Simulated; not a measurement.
# Stack of 1T-HfS2 under 1T-MnBrI, unshifted in a perpendicular field, part 3 of 4

Aim: how the stack of 1T-HfS2 under 1T-MnBrI, unshifted screens a field along its normal, and what the field does to its bands. A positive field points along +c.

Plane-wave DFT, PBE-D3(BJ), built-in PAW.

So far, gap along the path (eV): step 5 (atoms held, field -0.1 V/Å) 0.0607.

### 7. Single point, field -0.3 V/Å

Contents of input.yaml:

```yaml
crystal:
  lattice:
    - [3.7378391125, 0.0, 0.0]
    - [-1.8689195563, 3.2370636267, 0.0]
    - [0.0, 0.0, 27.3438094149]
  atoms:
    - { symbol: S, position: [0.6666666667, 0.3333333333, 0.329142142] }
    - { symbol: Hf, position: [0.0, 0.0, 0.3802600512] }
    - { symbol: S, position: [0.3333333333, 0.6666666667, 0.431553279] }
    - { symbol: I, position: [0.6666666667, 0.3333333333, 0.5481641389], spin: 0.13 }
    - { symbol: Mn, position: [0.0, 0.0, 0.61427629], spin: 4.31 }
    - { symbol: Br, position: [0.3333333333, 0.6666666667, 0.670857858], spin: 0.11 }
magnetization:
  spin_polarized: true
kpoints:
  mp_grid: { grid: [18, 18, 1] }
  band_path:
    path: [[0, 0, 0], [0.5, 0, 0], [0.33333333, 0.33333333, 0], [0, 0, 0]]
    npoints: 16
hamiltonian:
  xc: pbe
  dispersion: d3bj
scf:
  occupations: { method: fermi_dirac, width: 0.02585 }
  convergence: { dr2_threshold: 1.0e-10 }
efield:
  axis: 3
  dipole_correction: true
  ramp_position: 0.97
  ramp_width: 0.06
  amplitude: -0.3
output:
  dos: { projected: true, e_range: [-6, 5] }
  bader: true
  write_potential: true
  write_density: true
  volumetric_format: npy
  elf: true
```

Launch:

```console
$ dft run input.yaml --threads 4 --pin off --max-ram 12288MiB --backend cpu --events-out ev --progress --plain --runs-dir out
```

Numbers of over 12 decimals in the logs are rounded to 6 here.

Output:

```text
[...]
Crystal: 6 atoms, lattice volume = 330.850 Å³
Basis set: ecut = 420 eV, 6523 PW (Γ)
Bands: 49, of which v1, the nominal top of the filled ones, is band 39 counted from 1 (38 counted from 0)
Symmetry: 6 space group operations
k-points: 37 of 324 (time reversal used)
[...]
Starting moments: Σ|m| = 4.55 μB on 3 of 6 sites
[...]
--- Bader charges: 6 sites ---
  site symbol  charge [e]  shift [e]    m [muB]
     0      S     -1.0717     0.0004     0.0024
     1     Hf      2.1673     0.0008     0.0044
     2      S     -1.1035     0.0004     0.0080
     3      I     -0.4849     0.0006     0.2773
     4     Mn      1.1128     0.0013     4.4773
     5     Br     -0.6199     0.0007     0.2301
  estimated error of the sums over rays = 8.2e-4 e
[key lines of the parts left out:]
SCF converged after 16 iterations
Magnetization: 4.9995 μB (40.9998 up, 36.0002 down)
Free energy (F): -31728.383700 eV
Fermi energy:    1.288736 eV
Dipole field:    D = -0.113622 V/Å  (p = -0.207745 e·Å, saw-weighted, corrected)
```

Elapsed: 44 s, on 4 threads of Intel Xeon 6975P-C (Granite Rapids), shared host; peak memory 1.6 GiB; 2.9 min of CPU time.

The dipole is -0.208 e·Å, -0.209 e·Å from its value without field, and the gap 0.193 eV.

### 8. Response, atoms held

This step: plane-wave DFT, PBE-D3(BJ), built-in PAW; response to a field along the normal, atoms held.

The dipoles give the slope, and the difference of two potentials shows where the field is screened.

Numbers from this step:

```
equivalent conductor thickness p/(ε₀AE) : 10.65 Å
distance between the outer atoms        : 9.344 Å
```

The dipole of the cell by applied field:

| applied field (V/Å) | dipole of the cell (e·Å) |
| --- | --- |
| -0.300 | -0.208 |
| -0.100 | -0.0697 |
| 0.000 | 0.00126 |
| 0.100 | 0.0728 |
| 0.500 | 0.361 |

Total moment against applied field:

| applied field (V/Å) | total moment (μB) |
| --- | --- |
| -0.300 | 5.00 |
| -0.100 | 4.99 |
| 0.000 | 4.99 |
| 0.100 | 4.99 |
| 0.500 | 4.96 |

Local field over the applied field, running mean. From the potentials at -0.1 and 0.1 V/Å; running mean over 2.5 Å. Local field over applied field against z:

z (Å), local field over applied field and a bar:
```
      4.5      0.999 ##############################
      5.0      0.998 ##############################
      5.5      0.993 ##############################
      6.0      0.978 #############################
      6.5      0.937 ############################
      7.0      0.846 #########################
      7.5      0.698 #####################
      8.0      0.526 ###############
      8.5      0.350 ##########
      9.0      0.197 #####
      9.5      0.101 ##
     10.0      0.061 #
     10.5      0.042 
     11.0      0.038 
     11.5      0.047 
     12.0      0.060 #
     12.5      0.073 #
     13.0      0.079 #
     13.5      0.075 #
     14.0      0.063 #
     14.5      0.050 
     15.0      0.046 
     15.5      0.068 #
     16.0      0.102 ##
     16.5      0.121 ###
     17.0      0.124 ###
     17.5      0.131 ###
     18.0      0.162 ####
     18.5      0.248 #######
     19.0      0.393 ###########
     19.5      0.566 ################
     20.0      0.734 ######################
     20.5      0.870 ##########################
     21.0      0.948 ############################
     21.5      0.982 #############################
     22.0      0.994 ##############################
     22.5      0.998 ##############################
     23.0      0.999 ##############################
```

Electrons, planar mean, per unit field. The induced electron density by z:

| z (Å) | induced electron density (e/Å³ per V/Å) |
| --- | --- |
| 4.5 | 2.6e-6 |
| 5.0 | 8.8e-6 |
| 5.5 | 3.0e-5 |
| 6.0 | 9.7e-5 |
| 6.5 | 3.0e-4 |
| 7.0 | 8.4e-4 |
| 7.5 | 0.00206 |
| 8.0 | 0.00355 |
| 8.5 | 0.00254 |
| 9.0 | 7.4e-4 |
| 9.5 | 7.4e-4 |
| 10.0 | -4.5e-4 |
| 10.5 | -2.3e-4 |
| 11.0 | 4.4e-4 |
| 11.5 | 2.6e-4 |
| 12.0 | -3.3e-4 |
| 12.5 | -7.8e-4 |
| 13.0 | -3.4e-4 |
| 13.5 | 5.1e-4 |
| 14.0 | 9.3e-4 |
| 14.5 | 1.5e-4 |
| 15.0 | -5.0e-4 |
| 15.5 | -3.5e-4 |
| 16.0 | -6.8e-4 |
| 16.5 | -5.5e-4 |
| 17.0 | 2.5e-4 |
| 17.5 | 0.00107 |
| 18.0 | -3.0e-4 |
| 18.5 | -0.00115 |
| 19.0 | -0.00284 |
| 19.5 | -0.00331 |
| 20.0 | -0.00174 |
| 20.5 | -6.8e-4 |
| 21.0 | -2.4e-4 |
| 21.5 | -7.7e-5 |
| 22.0 | -2.4e-5 |
| 22.5 | -6.9e-6 |
| 23.0 | -2.0e-6 |

By hand: between -0.1 and 0.1 V/Å the dipole changes by 0.1425 e·Å, a slope of 0.7123 e·Å²/V. A perfect conductor of thickness t has p = ε₀AEt, so t = 180.95 × 0.7123 / 12.100 = 10.65 Å (e/ε₀ = 180.95 V·Å, A in Å²).

The induced dipole is that of a conductor 10.65 Å thick.

### 9. Relaxing in the field, field 0.1 V/Å

This step: plane-wave DFT, PBE-D3(BJ), built-in PAW.

Now the atoms may follow the field. A weak field makes forces of meV/Å to tens of meV/Å, so the force tolerance is set well below the usual one.

input.yaml: that of step 7 with these lines changed.

```diff
@@ -15,6 +15,3 @@
 kpoints:
-  mp_grid: { grid: [18, 18, 1] }
-  band_path:
-    path: [[0, 0, 0], [0.5, 0, 0], [0.33333333, 0.33333333, 0], [0, 0, 0]]
-    npoints: 16
+  mp_grid: { grid: [12, 12, 1] }
 hamiltonian:
@@ -30,6 +27,7 @@
   ramp_width: 0.06
-  amplitude: -0.3
+  amplitude: 0.1
+relax:
+  f_tol: 0.001
+  max_steps: 60
 output:
-  dos: { projected: true, e_range: [-6, 5] }
-  bader: true
   write_potential: true
@@ -37,2 +35 @@
   volumetric_format: npy
-  elf: true
```

Output:

```text
[...]
Crystal: 6 atoms, lattice volume = 330.850 Å³
Basis set: ecut = 420 eV, 6523 PW (Γ), exchange–correlation on 50×50×384 points (8 copies of the dense FFT grid, shifted against one another)
Bands: 49, of which v1, the nominal top of the filled ones, is band 39 counted from 1 (38 counted from 0)
Symmetry: 6 space group operations
k-points: 19 of 144 (time reversal used)
[...]
Starting moments: Σ|m| = 4.55 μB on 3 of 6 sites
[...]
SCF iter   1: F=—  HF=-31728.401725 eV  |F-HF|=—  |Δ(HF+E_count)|=         —  Δρ=1.99e-2 (↑1.99e-2 ↓1.37e-2)  dr2=3.98e0  dr2_m=2.82e-1  M=4.890 μB ∫|m|=4.891 μB  β_m=1.00  ethr=3.10e-3  p=0.076 e·Å  D=4.15e-2 V/Å  ΔV_dip=-1.13 eV  dr2_dipole=9.69e-2  V_vac-E_F(+/−)=5.85/4.50 eV  ⟨swp⟩=11.0  Hψ=8883  notcnv=0
[...]
SCF iter  15: F=-31728.356308 eV  HF=-31728.356308 eV  |F-HF|=8.44e-10  |Δ(HF+E_count)|=  8.84e-10  Δρ=5.10e-8 (↑5.10e-8 ↓5.00e-8)  dr2=1.68e-11  dr2_m=8.94e-14  M=4.985 μB ∫|m|=4.986 μB  ethr=1.00e-12  p=0.074 e·Å  D=4.04e-2 V/Å  ΔV_dip=-1.10 eV  dr2_dipole=6.51e-13  V_vac-E_F(+/−)=5.70/4.32 eV  ⟨swp⟩=5.4  Hψ=8979  notcnv=0
SCF 1 converged in 15 iterations: F = -31728.356308 eV  dr2 = 1.68e-11
[...]
relax step   1: F+E_penalty+E_count = -31728.35630782 eV  Δ(F+E_penalty+E_count) = +0.000e0 eV  max|allowed force component| = 3.505e-2 eV/Å  Δτ_max = 0.0000 Å  (15 SCF iters, accepted)
[...]
SCF iter  11: F=-31728.356350 eV  HF=-31728.356350 eV  |F-HF|=1.02e-10  |Δ(HF+E_count)|=  2.98e-10  Δρ=7.48e-8 (↑7.48e-8 ↓7.47e-8)  dr2=6.27e-11  dr2_m=5.54e-13  M=4.985 μB ∫|m|=4.987 μB  ethr=1.00e-12  p=0.076 e·Å  D=4.15e-2 V/Å  ΔV_dip=-1.14 eV  dr2_dipole=1.18e-12  V_vac-E_F(+/−)=5.69/4.33 eV  ⟨swp⟩=5.7  Hψ=9799  notcnv=0
SCF 2 converged in 11 iterations: F = -31728.356350 eV  dr2 = 6.27e-11
relax step   2: F+E_penalty+E_count = -31728.35635033 eV  Δ(F+E_penalty+E_count) = -4.251e-5 eV  max|allowed force component| = 2.267e-2 eV/Å  Δτ_max = 0.0106 Å  (11 SCF iters, accepted)
SCF iter   1: F=—  HF=-31728.356203 eV  |F-HF|=—  |Δ(HF+E_count)|=         —  Δρ=2.42e-4 (↑2.42e-4 ↓2.20e-4)  dr2=2.72e-4  dr2_m=5.19e-5  M=4.985 μB ∫|m|=4.986 μB  β_m=1.00  ethr=4.74e-6  p=0.076 e·Å  D=4.15e-2 V/Å  ΔV_dip=-1.14 eV  dr2_dipole=1.58e-9  V_vac-E_F(+/−)=5.68/4.33 eV  ⟨swp⟩=3.2  Hψ=4139  notcnv=0  defer=138
[...]
SCF iter  11: F=-31728.356404 eV  HF=-31728.356404 eV  |F-HF|=1.46e-11  |Δ(HF+E_count)|=  3.20e-10  Δρ=7.53e-8 (↑7.03e-8 ↓7.53e-8)  dr2=8.38e-11  dr2_m=7.75e-13  M=4.985 μB ∫|m|=4.987 μB  ethr=1.00e-12  p=0.075 e·Å  D=4.13e-2 V/Å  ΔV_dip=-1.13 eV  dr2_dipole=1.70e-14  V_vac-E_F(+/−)=5.69/4.33 eV  ⟨swp⟩=5.7  Hψ=9036  notcnv=0
SCF 3 converged in 11 iterations: F = -31728.356404 eV  dr2 = 8.38e-11
relax step   3: F+E_penalty+E_count = -31728.35640428 eV  Δ(F+E_penalty+E_count) = -5.395e-5 eV  max|allowed force component| = 4.330e-3 eV/Å  Δτ_max = 0.0079 Å  (11 SCF iters, accepted)
[...]
relax step   4: F+E_penalty+E_count = -31728.35640707 eV  Δ(F+E_penalty+E_count) = -2.797e-6 eV  max|allowed force component| = 2.331e-3 eV/Å  Δτ_max = 0.0020 Å  (9 SCF iters, accepted)
SCF iter   1: F=—  HF=-31728.356408 eV  |F-HF|=—  |Δ(HF+E_count)|=         —  Δρ=1.23e-5 (↑1.23e-5 ↓9.19e-6)  dr2=1.05e-6  dr2_m=1.84e-7  M=4.985 μB ∫|m|=4.986 μB  β_m=1.00  ethr=6.18e-9  p=0.075 e·Å  D=4.11e-2 V/Å  ΔV_dip=-1.13 eV  dr2_dipole=3.98e-7  V_vac-E_F(+/−)=5.69/4.33 eV  ⟨swp⟩=2.3  Hψ=3667  notcnv=0  defer=138
[...]
SCF iter   8: F=-31728.356408 eV  HF=-31728.356408 eV  |F-HF|=3.27e-11  |Δ(HF+E_count)|=  9.82e-11  Δρ=4.19e-8 (↑4.19e-8 ↓4.15e-8)  dr2=3.11e-11  dr2_m=1.74e-13  M=4.985 μB ∫|m|=4.987 μB  ethr=1.00e-12  p=0.075 e·Å  D=4.12e-2 V/Å  ΔV_dip=-1.13 eV  dr2_dipole=2.51e-12  V_vac-E_F(+/−)=5.69/4.33 eV  ⟨swp⟩=5.6  Hψ=8776  notcnv=0
SCF 5 converged in 8 iterations: F = -31728.356408 eV  dr2 = 3.11e-11
relax step   5: F+E_penalty+E_count = -31728.35640756 eV  Δ(F+E_penalty+E_count) = -4.848e-7 eV  max|allowed force component| = 6.424e-5 eV/Å  Δτ_max = 0.0004 Å  (8 SCF iters, accepted)
[...]
the band table was solved once a step of the walk had ended and its energy, with any forces and stress, was formed, with the checks that follow a solve (10110 applications of the Hamiltonian). They found nothing against the state; the energy, forces and stress were not computed again (output.eigenvalues in the input reference)
[...]
SCF converged after 8 iterations
Stability not checked: this state was not tested for a lower state beside it, because the mixer in use, unlike msr1, does not test its closes by its own steps (another_mixer; see scf.mixing.algorithm and scf.lower_state_search)
Magnetization: 4.9852 μB (40.9926 up, 36.0074 down)
Absolute magnetization: 4.9862 μB (∫|ρ↑−ρ↓|, with the PAW one-centre terms)
[...]
Per-site moments (μB) at R_I (Å): [(0.00110093, 1.061157), (0.00379289, 1.061157), (0.0016608, 1.061197), (0.128272, 1.162034), (4.313062, 1.094376), (0.115288, 1.094376)]
Free energy (F): -31728.356408 eV
[...]
Internal energy: -31728.354622 eV  (E = F + TS)
E sigma→0 (E₀):  -31728.355515 eV
Entropy (-TS):   -0.001785 eV (-0.298 meV/atom)
Fermi energy:    1.251760 eV
Dipole field:    D = 0.041205 V/Å  (p = 0.075339 e·Å, saw-weighted, corrected)
Work function:   not extracted (applied field tilts the vacuum); planar V_es + V_field profile in the machine report
[...]
--- Forces (eV/Å), atoms counted from 1 ---
  atom   1  S      0.00000000     0.00000000    -0.00003554
  atom   2  Hf    -0.00000000     0.00000000     0.00000790
  atom   3  S      0.00000000     0.00000000    -0.00003118
  atom   4  I      0.00000000     0.00000000     0.00006484
  atom   5  Mn    -0.00000000     0.00000000     0.00001789
  atom   6  Br    -0.00000000     0.00000000    -0.00002033
  max |Σ_I F_I| component: 3.58e-6 eV/Å
--- Band table (eV; the first three rows and the last of 38) ---
  k-point 0 ↑: bands = [... 35 lower, -0.3322, -0.3322, -0.2902, -0.2902, 1.2731, 1.2731, 1.8233, 1.8233, ... 6 higher]
  k-point 1 ↑: bands = [... 35 lower, -0.5565, -0.4987, -0.4220, -0.3241, 0.9251, 1.2039, 1.8662, 2.0515, ... 6 higher]
  k-point 2 ↑: bands = [... 35 lower, -0.8533, -0.7055, -0.4453, -0.4108, 0.3536, 1.0489, 1.7757, 2.5349, ... 6 higher]
  k-point 18 ↓: bands = [... 35 lower, -1.5458, 2.3808, 2.6932, 2.7080, 2.7453, 3.1499, 3.3809, 3.4508, ... 6 higher]
--- Relaxed structure (5 steps of the walk, 5 accepted, 0 SCFs on fresh bases) ---
  F+E_penalty+E_count = -31728.35640756 eV   max|allowed force component| = 6.424e-5 eV/Å
  atoms:
    - { symbol: S, position: [0.666667, 0.333333, 0.329197] }
    - { symbol: Hf, position: [0, 0, 0.380405] }
    - { symbol: S, position: [0.333333, 0.666667, 0.431619] }
    - { symbol: I, position: [0.666667, 0.333333, 0.548052] }
    - { symbol: Mn, position: [0, 0, 0.614272] }
    - { symbol: Br, position: [0.333333, 0.666667, 0.670709] }
```

Run time: 41 s. Hardware: 4 threads; peak memory 1.1 GiB; 2.6 min of CPU time.

Hardly anything moved in the relaxation; the energy changed by under 0.2 meV an atom.

Numbers from this step:

```
energy at zero smearing : -31728.3555 eV
total moment            : 4.985 μB
site moments            : 0.001101, 0.003793, 0.001661, 0.1283, 4.313, 0.1153 μB
dipole along the normal : 0.07534 e·Å
```

The relaxation took 5 steps and lowered the energy by 1.0e-4 eV; the largest force on the free atoms ends at 6.4e-5 eV/Å.

The dipole is 0.0753 e·Å, 0.0741 e·Å from its value without field.

### 10. Field on, atoms free, field -0.1 V/Å

The opposite sign, again from the field-free geometry; the difference of the two cancels what relaxes without a field.

input.yaml: that of step 9 with these lines changed.

```diff
@@ -27,3 +27,3 @@
   ramp_width: 0.06
-  amplitude: 0.1
+  amplitude: -0.1
 relax:
```

Output:

```text
[...]
Crystal: 6 atoms, lattice volume = 330.850 Å³
Basis set: ecut = 420 eV, 6523 PW (Γ), exchange–correlation on 50×50×384 points (8 copies of the dense FFT grid, shifted against one another)
Bands: 49, of which v1, the nominal top of the filled ones, is band 39 counted from 1 (38 counted from 0)
Symmetry: 6 space group operations
[...]
F+E_penalty+E_count = -31728.35591954 eV   max|allowed force component| = 9.422e-4 eV/Å
  atoms:
    - { symbol: S, position: [0.666667, 0.333333, 0.329304] }
    - { symbol: Hf, position: [0, 0, 0.380341] }
    - { symbol: S, position: [0.333333, 0.666667, 0.431644] }
    - { symbol: I, position: [0.666667, 0.333333, 0.548044] }
    - { symbol: Mn, position: [0, 0, 0.614099] }
    - { symbol: Br, position: [0.333333, 0.666667, 0.670822] }
[key lines of the parts left out:]
SCF converged after 9 iterations
Magnetization: 4.9939 μB (40.9969 up, 36.0031 down)
Free energy (F): -31728.355920 eV
Fermi energy:    1.268002 eV
Dipole field:    D = -0.038389 V/Å  (p = -0.070191 e·Å, saw-weighted, corrected)
```

Elapsed: 41 s, on 4 threads; peak memory 1.1 GiB; 2.6 min of CPU time.

Hardly anything moved in the relaxation; the energy changed by under 0.2 meV an atom.

This step gave:

- energy at zero smearing: -31728.3554 eV
- total moment: 4.994 μB
- site moments: 0.001093, 0.003457, 0.001794, 0.1337, 4.318, 0.1142 μB
- dipole along the normal: -0.07019 e·Å

The relaxation took 5 steps and lowered the energy by 6.7e-5 eV; the largest force on the free atoms ends at 9.4e-4 eV/Å.

The dipole is -0.0702 e·Å, -0.0715 e·Å from its value without field, and the gap on the mesh 0.070 eV.

### 11. Response, atoms relaxed

This step: plane-wave DFT, PBE-D3(BJ), built-in PAW; response to a field along the normal, atoms relaxed.

The same analysis on the two relaxed runs holds the ionic part too; their mesh is coarser, so small differences from the held value can come from that.

Numbers from this step:

| Property | Result |
| --- | --- |
| equivalent conductor thickness p/(ε₀AE) | 10.88 Å |
| distance between the outer atoms | 9.338 Å |

The dipole of the cell by applied field:

| applied field (V/Å) | dipole of the cell (e·Å) |
| --- | --- |
| -0.1000 | -0.0702 |
| 0.1000 | 0.0753 |

The total moment stays at 4.99 μB for applied field from -0.1 to 0.1 V/Å.

Local field over the applied field, running mean. From the potentials at -0.1 and 0.1 V/Å; running mean over 2.5 Å. Local field over applied field against z:

z (Å), local field over applied field and a bar from the least value:
```
      4.5      0.999 ##############################
      5.0      0.998 ##############################
      5.5      0.992 ##############################
      6.0      0.975 #############################
      6.5      0.925 ############################
      7.0      0.787 ########################
      7.5      0.677 #####################
      8.0      0.573 ###################
      8.5      0.445 ###############
      9.0      0.206 #########
      9.5      0.096 ######
     10.0     -0.014 ###
     10.5     -0.063 ##
     11.0     -0.089 #
     11.5      0.017 ####
     12.0      0.088 ######
     12.5      0.138 #######
     13.0      0.112 ######
     13.5      0.083 ######
     14.0      0.082 ######
     14.5      0.098 ######
     15.0      0.159 ########
     15.5      0.048 #####
     16.0     -0.085 #
     16.5     -0.131 
     17.0     -0.030 ###
     17.5      0.046 #####
     18.0      0.168 ########
     18.5      0.378 ##############
     19.0      0.568 ###################
     19.5      0.614 ####################
     20.0      0.645 #####################
     20.5      0.819 #########################
     21.0      0.939 ############################
     21.5      0.981 #############################
     22.0      0.994 ##############################
     22.5      0.998 ##############################
     23.0      0.999 ##############################
```

Electrons, planar mean, per unit field. Induced electron density against z:

| z (Å) | induced electron density (e/Å³ per V/Å) |
| --- | --- |
| 4.5 | 2.6e-6 |
| 5.0 | 9.1e-6 |
| 5.5 | 3.1e-5 |
| 6.0 | 1.0e-4 |
| 6.5 | 3.3e-4 |
| 7.0 | 9.8e-4 |
| 7.5 | 0.00285 |
| 8.0 | 0.00693 |
| 8.5 | 0.00644 |
| 9.0 | 2.7e-4 |
| 9.5 | -0.00857 |
| 10.0 | -0.0352 |
| 10.5 | 0.0135 |
| 11.0 | 0.0221 |
| 11.5 | 0.00250 |
| 12.0 | -2.2e-5 |
| 12.5 | -0.00188 |
| 13.0 | -8.4e-4 |
| 13.5 | 2.8e-4 |
| 14.0 | 4.8e-4 |
| 14.5 | -0.00210 |
| 15.0 | -8.9e-4 |
| 15.5 | -1.0e-4 |
| 16.0 | -0.0111 |
| 16.5 | -0.0615 |
| 17.0 | 0.0550 |
| 17.5 | 0.0243 |
| 18.0 | 0.00341 |
| 18.5 | -0.00114 |
| 19.0 | -0.00862 |
| 19.5 | -0.00621 |
| 20.0 | -0.00234 |
| 20.5 | -7.9e-4 |
| 21.0 | -2.6e-4 |
| 21.5 | -8.0e-5 |
| 22.0 | -2.4e-5 |
| 22.5 | -6.9e-6 |
| 23.0 | -2.0e-6 |

The induced dipole is that of a conductor 10.88 Å thick.

(Continued in part 4 of 4.)

[Logs are printed without paths, hosts, clocks, repeated set-up lines and the standing remarks that a program may print on its own settings, such as how far it seeks lower states.]

[Hosts, paths, dates, database ids (printed as entryN), source tags and the programs' standing remarks are cut or masked in the printed files.]

[Maps of the electrostatic potential energy from the program leave out the sawtooth potential of an applied field or a dipole correction, so their vacuum need not be flat; planar profiles and work functions include it.]
